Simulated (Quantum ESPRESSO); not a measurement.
# Near-edge structure at the Nd L₃ edge of Nd2SeO2 (P-3m1), part 2 of 4

Aim: the near-edge shape at the Nd L₃ edge of Nd2SeO2 (P-3m1), and what the core hole does to it.

Quantum ESPRESSO 7.5; X-ray absorption near-edge structure, plane-wave PAW LDA, one-electron final states by a Lanczos continued fraction.

So far. Step 2 (The field without a hole): The mesh shows a gap of 2.13 eV, so the hole is first treated in a charged cell, without the excited electron. Step 3 (Spectrum without a core hole, Nd atom 1): Main maxima below 30 eV (height): 4.0 eV (1.77). At an L edge the dipole rule selects empty d (and weakly s) states on the absorber, and the strong line at the onset measures the empty part of its d band.

## (5) The atom with a core hole

Level of this step: all-electron atom with a core hole and its PAW potential, LDA, scalar-relativistic (Quantum ESPRESSO).

The final state has one core electron fewer, so a PAW data set is made for an atom with that hole.

Nd.lda-spdn-kjpaw-2pch.ld1.in

```
&input
   title='Nd', zed=60., rel=1, iswitch=3, dft='PZ',
   config='1s2 2s2 2p5 3s2 3p6 3d10 4s2 4p6 4d10 5s2 5p6 4f3.0 5d2 6s1.5 6p0.5'
/
&inputp
   file_pseudopw='Nd.lda-spdn-kjpaw-2pch.UPF', author='',
   lpaw=.true.,
   pseudotype=3,
   lloc=-1,
   rcloc=2.0,
   which_augfun='PSQ',
   rmatch_augfun_nc=.true.,
   nlcc=.true.,
   new_core_ps=.true.,
   rcore=1.1,
   tm=.true.,
   zval=12,
   lgipaw_reconstruction=.true., use_paw_as_gipaw=.true.
/
6
5S  1  0  2.00  0.00  1.40  1.70  0.0
6S  2  0  1.50  0.00  1.40  1.70  0.0
5P  2  1  6.00  0.00  1.40  1.90  0.0
6P  3  1  0.50  0.00  1.40  1.90  0.0
5D  3  2  2.00  0.00  1.40  1.80  0.0
5D  3  2  0.00  2.00  1.40  1.80  0.0
```

Command:

```console
> ld1.x < Nd.lda-spdn-kjpaw-2pch.ld1.in > Nd.lda-spdn-kjpaw-2pch.ld1.out
```

The program printed:

```text
     [... banner and references ...]
PAW data will be used for GIPAW calculation
     --------------------------- All-electron run ----------------------------

     Nd
     scalar relativistic calculation

     atomic number is 60.00
     dft =PZ   lsd =0 sic =0 latt =0  beta=0.20 tr2=1.0E-14
     Exchange-correlation= PZ
                           (   1   1   0   0   0   0   0)
     mesh =1257 r(mesh) = 100.04854 a.u. xmin = -7.00 dx = 0.01250
     1 Ry =  13.60569312 eV, c = 137.03599908

     n l     nl                  e(Ry)          e(Ha)          e(eV)
     1 0     1S 1( 2.00)     -3206.2704     -1603.1352    -43623.5310
     2 0     2S 1( 2.00)      -527.3946      -263.6973     -7175.5686
     2 1     2P 1( 5.00)      -474.1439      -237.0719     -6451.0560
[...]
3 2     3D 1(10.00)       -75.9081       -37.9540     -1032.7820
[...]
4 2     4D 1(10.00)       -10.1592        -5.0796      -138.2227
[...]
final scf error:  8.4E-15 reached in  38 iterations

     Etot =  -18767.017874 Ry,   -9383.508937 Ha, -255338.286030 eV

     Ekin =   19982.276368 Ry,    9991.138184 Ha,  271872.720155 eV
     Encl =  -45525.518040 Ry,  -22762.759020 Ha, -619406.227716 eV
     Eh   =    7192.431345 Ry,    3596.215672 Ha,   97858.013688 eV
     Exc  =    -416.207547 Ry,    -208.103773 Ha,   -5662.792157 eV

     normalization and overlap integrals

     s(1S/1S) =  1.000000  <r> =   0.0236  <r2> =    0.0008  r(max) =   0.0151
     s(1S/2S) = -0.019913
     s(1S/3S) = -0.008614
     s(1S/4S) = -0.004147
[...]
s(2S/2S) =  1.000000  <r> =   0.1005  <r2> =    0.0119  r(max) =   0.0857
[...]
normalization and overlap integrals

[...]
s(3D/3D) =  1.000000  <r> =   0.2367  <r2> =    0.0659  r(max) =   0.1931
     s(3D/4D) = -0.001089
     s(3D/5D) = -0.000275
[...]
s(4S/6S) = -0.000154
[...]
s(4P/6P) = -0.000098
     s(4D/4D) =  1.000000  <r> =   0.6801  <r2> =    0.5358  r(max) =   0.6024
     s(4D/5D) = -0.000200
     s(5S/5S) =  1.000000  <r> =   1.4018  <r2> =    2.2079  r(max) =   1.2753
     s(5S/6S) = -0.000085
     s(5P/5P) =  1.000000  <r> =   1.6134  <r2> =    2.9504  r(max) =   1.4271
     s(5P/6P) = -0.000050
     s(4F/4F) =  1.000000  <r> =   0.8809  <r2> =    0.9850  r(max) =   0.6100
     s(5D/5D) =  1.000000  <r> =   2.5336  <r2> =    7.6931  r(max) =   1.9264
     s(6S/6S) =  1.000000  <r> =   3.9551  <r2> =   17.7392  r(max) =   3.3809
     s(6P/6P) =  1.000000  <r> =   5.4011  <r2> =   33.4915  r(max) =   4.4511

     ------------------------ End of All-electron run ------------------------

     ---------------------- Testing the pseudopotential ----------------------

     Nd
     scalar relativistic calculation

     atomic number is 60.00   valence charge is 12.00
     dft = SLA  PZ   NOGX NOGC   lsd =0 sic =0 latt =0  beta=0.20 tr2=1.0E-14
     mesh =1257 r(mesh) = 100.04854 xmin = -7.00 dx = 0.01250

     n l     nl             e AE (Ry)        e PS (Ry)    De AE-PS (Ry)
[...]
3 1     6P   1( 0.50)       -0.13042       -0.13042       -0.00000
     3 2     5D   1( 2.00)       -0.34301       -0.34300       -0.00002

     eps = 8.2E-17  iter =  6

     Etot =  -18767.017874 Ry,   -9383.508937 Ha, -255338.286030 eV
     Etotps =  -483.446805 Ry,    -241.723402 Ha,   -6577.628870 eV

     Ekin =     143.408474 Ry,      71.704237 Ha,    1951.171693 eV
     Encl =    -274.255085 Ry,    -137.127543 Ha,   -3731.430528 eV
     Ehrt =      63.607555 Ry,      31.803778 Ha,     865.424880 eV
     Ecxc =    -416.207749 Ry,    -208.103875 Ha,   -5662.794915 eV
     (Ecc =     -53.023801 Ry,     -26.511901 Ha,    -721.425567 eV)

     ---------------------- End of pseudopotential test ----------------------
```

Run time: 0.97 s. Hardware: 1 MPI rank of AMD EPYC 9R45, shared host; peak memory 0.13 GiB.

## (6) Supercell with FCH, Nd atom 1

The holes are 6.9 Å apart. The excited electron is left out and a uniform background balances the charge.

scf.in

```
&control
   calculation='scf', prefix='x', pseudo_dir='../pp', outdir='tmp', tprnfor=.true.
/
&system
   ibrav=0, nat=15, ntyp=4, nbnd=64
   ecutwfc=47, ecutrho=360
   occupations='fixed'
   tot_charge=1
/
&electrons
   conv_thr=1.5e-07, electron_maxstep=120
   mixing_beta=0.5
/
ATOMIC_SPECIES
Nd0 1.0 Nd.lda-spdn-kjpaw-2pch.UPF
Nd 1.0 Nd.lda-spdn-kjpaw.UPF
Se 1.0 Se.lda-n-kjpaw.UPF
O 1.0 O.lda-n-kjpaw.UPF
CELL_PARAMETERS angstrom
  0.00000000 6.88490196 0.00000000
  -5.96250000 3.44245098 0.00000000
  0.00000000 0.00000000 6.98500000
ATOMIC_POSITIONS crystal
Nd0  0.33333333 0.66666667 0.71000000
Nd   0.66666667 0.00000000 0.71000000
Nd   0.00000000 0.33333333 0.71000000
Nd   0.33333333 0.00000000 0.29000000
Nd   0.66666667 0.33333333 0.29000000
Nd   0.00000000 0.66666667 0.29000000
Se   0.00000000 0.00000000 0.00000000
Se   0.33333333 0.33333333 0.00000000
Se   0.66666667 0.66666667 0.00000000
O    0.33333333 0.66666667 0.38000000
O    0.66666667 0.00000000 0.38000000
O    0.00000000 0.33333333 0.38000000
O    0.33333333 0.00000000 0.62000000
O    0.66666667 0.33333333 0.62000000
O    0.00000000 0.66666667 0.62000000
K_POINTS automatic
3 3 3 0 0 0
```

Command:

```console
> OMP_NUM_THREADS=1 mpirun --oversubscribe --bind-to none -np 4 pw.x -nk 4 -in scf.in > scf.out
```

The program printed:

```text
     [... banner and references ...]
[banner, memory and clock lines left out]
using ibrav=0 with symmetry is DISCOURAGED, use correct ibrav instead

     G-vector sticks info

     bravais-lattice index     =            0
     lattice parameter (alat)  =      13.0106  a.u.
     unit-cell volume          =    1935.0365 (a.u.)^3
     number of atoms/cell      =           15
     number of atomic types    =            4
     number of electrons       =       120.00
     number of Kohn-Sham states=           64
     kinetic-energy cutoff     =      47.0000  Ry
     charge density cutoff     =     360.0000  Ry
     scf convergence threshold =      1.5E-07
     mixing beta               =       0.5000
     number of iterations used =            8  plain     mixing
     Exchange-correlation= SLA  PZ   NOGX NOGC
                           (   1   1   0   0   0   0   0)

     celldm(1)=  13.010579  celldm(2)=   0.000000  celldm(3)=   0.000000
     celldm(4)=   0.000000  celldm(5)=   0.000000  celldm(6)=   0.000000

     crystal axes: (cart. coord. in units of alat)
               a(1) = (   0.000000   1.000000   0.000000 )
               a(2) = (  -0.866025   0.500000   0.000000 )
               a(3) = (   0.000000   0.000000   1.014539 )

     reciprocal axes: (cart. coord. in units 2 pi/alat)
               b(1) = (  0.577350  1.000000 -0.000000 )
               b(2) = ( -1.154701  0.000000  0.000000 )
               b(3) = (  0.000000 -0.000000  0.985670 )

     PseudoPot. #1 for Nd:     Pseudo is Projector augmented-wave + core cor, Zval = 12.0

     PseudoPot. #2 for Nd:     Pseudo is Projector augmented-wave + core cor, Zval = 11.0

[...]
ethr =  2.41E-10,  avg # of iterations =  1.9

     total energy              =   -3707.91645291 Ry
     estimated scf accuracy    <       0.00000023 Ry

     iteration # 16     ecut=    47.00 Ry     beta= 0.50
     Davidson diagonalization with overlap
     ethr =  1.93E-10,  avg # of iterations =  2.3

     End of self-consistent calculation

          k = 0.0000 0.0000 0.0000 ( 10547 PWs)   bands (ev):

   -32.6849 -26.9636 -26.8937 -26.8899 -26.8816 -26.8816 -12.9191 -12.9166
   -12.9166  -9.7723  -9.7524  -9.5809  -9.5809  -9.3673  -8.3654  -8.3654
    -8.1203  -8.1203  -8.0437  -8.0359  -8.0359  -8.0185  -7.8930  -7.8930
[...]
6.8960   7.2656   7.3410   7.3410   7.4979   7.4979   7.5066   7.7073
     7.7073   8.6693   9.3558   9.3558  11.1195  11.1195  11.7594  12.3578

     [... bands of 6 further k-points ...]

     highest occupied, lowest unoccupied level (ev):     9.4619   11.1195

!    total energy              =   -3707.91645291 Ry
     total all-electron energy =   -130402.609788 Ry
     estimated scf accuracy    <       0.00000004 Ry

     The total energy is the sum of the following terms:
     one-electron contribution =    -136.73151038 Ry
     hartree contribution      =     141.58471714 Ry
     xc contribution           =    -471.65155941 Ry
     ewald contribution        =    -540.57580835 Ry
     one-center paw contrib.   =   -2700.54229190 Ry

     convergence has been achieved in  16 iterations

     Forces acting on atoms (cartesian axes, Ry/au):

     atom    1 type  1   force =    -0.00000000   -0.00000000   -0.03902105
     atom    2 type  2   force =     0.00000000    0.00000000   -0.00374277
     atom    3 type  2   force =     0.00000000    0.00000000   -0.00374277
[...]
atom   14 type  4   force =    -0.04353205   -0.02513324    0.02678902
     atom   15 type  4   force =     0.00000000    0.05026648    0.02678902

     Total force =     0.125429     Total SCF correction =     0.000208

     XML data file, charge density, pseudopotentials, collected wavefunctions
```

Elapsed: 38 s, on 4 MPI ranks; peak memory 0.42 GiB; 2.5 min of CPU time.

Energy with the hole: -1774217.891 eV, cores included.

[end of part 2 of 4]

[Banner, clock and machine lines of the logs are left out without a mark of their own.]

[Logs are printed without paths, hosts, clocks, repeated set-up lines and the standing remarks that a program may print on its own settings, such as how far it seeks lower states.]

[Hosts, paths, dates, database ids (printed as entryN), source tags and the programs' standing remarks are cut or masked in the printed files.]

[Lists of maxima count a maximum above −3 eV only where it reaches 4 % of the highest in the window and stands out from its surroundings by 2 % of it (1.5 % where it reaches 55 %); shoulders and weaker maxima are passed over, and of the rest the first, up to two pre-edge ones and the few strongest are named.]
